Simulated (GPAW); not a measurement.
# MgBr2 (1T monolayer): sheet polarisability, part 2 of 2

Aim: the sheet polarisability of MgBr2 (1T monolayer), with and without local fields.

GPAW 26.7.0; PBE and many-body steps on it, plane waves.

So far. Step 3 (RPA response): The static value is 1.11. Step 4 (RPA response, local-field cutoff (15×15×1 mesh, 76 …): The static value is 1.10.

### 6. RPA response, scissors (15×15×1 mesh, 76 bands, screening to 50 eV, broadening 0.2 eV)

Level of this step: linear response, RPA, on PBE, plane waves, PAW (GPAW).

run.py

```python
import json
import numpy as np
from gpaw.mpi import world
from gpaw.response.df import DielectricFunction

df = DielectricFunction('full.gpw',
    ecut=50,
    nbands=76,
    eta=0.2,
    frequencies={'type': 'nonlinear', 'domega0': 0.05, 'omega2': 10.0},
    intraband=False,
    truncation='2D',
    eshift=1.5,
    txt='df.txt')
res = {'optical': {}, 'eels': []}
for d in 'x':
    y0, y = df.get_polarizability(direction=d, xc='RPA', filename=None)
    res['optical'][d] = [y0.real, y0.imag, y.real, y.imag]
res['w'] = df.get_frequencies()
for q_c in []:
    res['eels'].append(df.get_eels_spectrum(q_c=q_c, xc='RPA', filename=None))

if world.rank == 0:
    with open('result.json', 'w') as f:
        json.dump(res, f, default=lambda x: x.tolist())
```

The run is started by

```bash
> mpirun -n 4 gpaw python run.py
```

Numbers of over 12 decimals in the logs are rounded to 6 here.

Output:

```text
Using integrator: PointIntegrator
NonLinearFrequencyDescriptor(from 0.000 to 107.066 eV, 395 points)
Nonperiodic BCs:  [False False  True]
Using integrator: PointIntegrator
NonLinearFrequencyDescriptor(from 0.000 to 107.066 eV, 395 points)
Nonperiodic BCs:  [False False  True]

Calculating chi0 body with:
    Ground state adapter containing:
    Number of spins: 1
    Number of kpoints: 225
    Number of irreducible kpoints: 27
    Number of completely occupied states: 12
    Number of partially occupied states: 12
    Occupied states memory: 5.126953125 M / cpu

[...]
Ground state adapter containing:
    Number of spins: 1
    Number of kpoints: 225
    Number of irreducible kpoints: 27
    Number of completely occupied states: 12
    Number of partially occupied states: 12
    Occupied states memory: 5.126953125 M / cpu

    Linear response parametrization:
    Number of frequency points: 395
    Planewave cutoff: 50.0
    Number of bands: 76
    Number of planewaves: 137
    Broadening (eta): 0.2
Integrating chi0 head and wings.

Symmetries of q_c:
    Direct symmetries (Uq -> q): 12
    Indirect symmetries (TUq -> q): 0
In total 12 allowed symmetries.

  [... matrices ...]
27 groups of equivalent kpoints. 88.0% reduction.

Integral kind: spectral function wings
```

The job ended after 10 s (4 MPI ranks of Arm Neoverse V1, shared host; peak memory 2 GiB; 40 s of CPU time).

Numbers from this step:

| Quantity | Value |
| --- | --- |
| static polarisability of the sheet (Å) | 0.9583 |
| the same without local fields | 1.195 |

The static value is 0.96.

RPA, broadening 0.2 eV. Im polarisability of the sheet against photon energy; read off at these points:

```
photon energy (eV)  xx, no local fields (Å)  xx, local fields (Å)
               0.0                        0                     0
               1.0                  0.00524               0.00399
               2.0                   0.0113               0.00867
               3.0                   0.0197                0.0151
               4.0                   0.0332                0.0256
               5.0                   0.0621                0.0489
               6.0                    0.215                 0.183
               7.0                    0.749                 0.654
               8.0                     2.35                  1.62
               8.8                     3.66                  2.85
               9.0                     3.11                  2.47
              10.0                     2.90                  1.81
              11.0                     2.87                  1.71
              12.0                     1.75                  1.71
              13.0                     1.08                  1.12
              14.0                    0.854                 0.729
              15.0                    0.538                 0.715
              16.0                    0.367                 0.425
              17.0                    0.367                 0.383
              18.0                    0.310                 0.314
              19.0                    0.309                 0.307
              20.0                    0.248                 0.246
              21.0                    0.228                 0.233
              22.0                    0.176                 0.247
              23.0                    0.150                 0.230
              24.0                    0.118                 0.168
              25.0                    0.105                 0.170
              26.0                   0.0811                 0.164
              27.0                   0.0717                 0.159
              28.0                   0.0589                 0.140
              29.0                   0.0516                 0.128
              30.0                   0.0443                 0.135
              31.0                   0.0398                 0.134
              32.0                   0.0335                 0.138
              33.0                   0.0236                 0.170
              34.0                   0.0107                 0.164
              35.0                  0.00568                0.0673
              36.0                  0.00348                0.0229
              37.0                  0.00272               0.00856
              38.0                  0.00242               0.00509
              39.0                  0.00221               0.00354
```

### 7. RPA response, more bands than the file holds (15×15×1 mesh, 228 bands, screening to 30 eV, broadening 0.2 eV)

Changes to run.py since step 6:

```diff
@@ -6,4 +6,4 @@
 df = DielectricFunction('full.gpw',
-    ecut=50,
-    nbands=76,
+    ecut=30,
+    nbands=228,
     eta=0.2,
@@ -12,3 +12,2 @@
     truncation='2D',
-    eshift=1.5,
     txt='df.txt')
```

The run is started by

```bash
> mpirun -n 4 gpaw python run.py
```

Output:

```text

--- the script ended with ---
AssertionError: (228, 88)
```

Wall time 12 s (4 MPI ranks); peak memory 0.62 GiB.

The run stopped with an error after 12 s.

The fault put into this input: more bands than the file holds.

### 8. The runs together

Times are wall times on 4 MPI ranks of Arm Neoverse V1, shared host, good to a factor of about two.

The polarisability of a sheet is α = (ε − 1) L / 4π, with L the height of the cell, and does not depend on L.

| run | static polarisability (Å) | without local fields | time |
| --- | --- | --- | --- |
| RPA response | 1.11 | 1.41 | 67 s |
| RPA response, local-field cutoff (15×15×1 mesh, 76 bands, screening to 100 eV, broadening 0.2 eV) | 1.10 | 1.41 | 82 s |
| RPA response, fewer bands (15×15×1 mesh, 17 bands, screening to 50 eV, broadening 0.2 eV) | 0.93 | 1.03 | 5.8 s |
| RPA response, scissors (15×15×1 mesh, 76 bands, screening to 50 eV, broadening 0.2 eV) | 0.96 | 1.20 | 10 s |

### 9. Summary of results

| Property | Result |
| --- | --- |
| RPA response | static polarisability (Å) 1.11 |
| RPA response, local-field cutoff (15×15×1 mesh, 76 bands, screening to 100 eV, broadening 0.2 eV) | static polarisability (Å) 1.10 |
| RPA response, fewer bands (15×15×1 mesh, 17 bands, screening to 50 eV, broadening 0.2 eV) | static polarisability (Å) 0.93 |
| RPA response, scissors (15×15×1 mesh, 76 bands, screening to 50 eV, broadening 0.2 eV) | static polarisability (Å) 0.96 |

**Reading.** In the optical limit the electronic static polarisability (Å) is 1.11, against 1.41 without local fields. RPA response, local-field cutoff (15×15×1 mesh, 76 bands, screening to 100 eV, broadening 0.2 eV): static polarisability (Å) = 1.10. RPA response, fewer bands (15×15×1 mesh, 17 bands, screening to 50 eV, broadening 0.2 eV): static polarisability (Å) = 0.93. RPA response, scissors (15×15×1 mesh, 76 bands, screening to 50 eV, broadening 0.2 eV): static polarisability (Å) = 0.96. ε(0) converges slowly with a Γ-centred mesh, and this one is not shown settled. Unless a shift is named, the levels are those of the density functional, and only a kernel with a long-range part can bind an exciton.

[Paths, hosts, dates, memory and timing lines, banners, echoed tables and standing remarks are left out of the program output.]

[Logs are printed without paths, hosts, clocks, repeated set-up lines and the standing remarks that a program may print on its own settings, such as how far it seeks lower states.]

[Runs of the session that timed out or met a known fault of the program may be left out.]

[Hosts, paths, dates, database ids (printed as entryN), source tags and the programs' standing remarks are cut or masked in the printed files.]
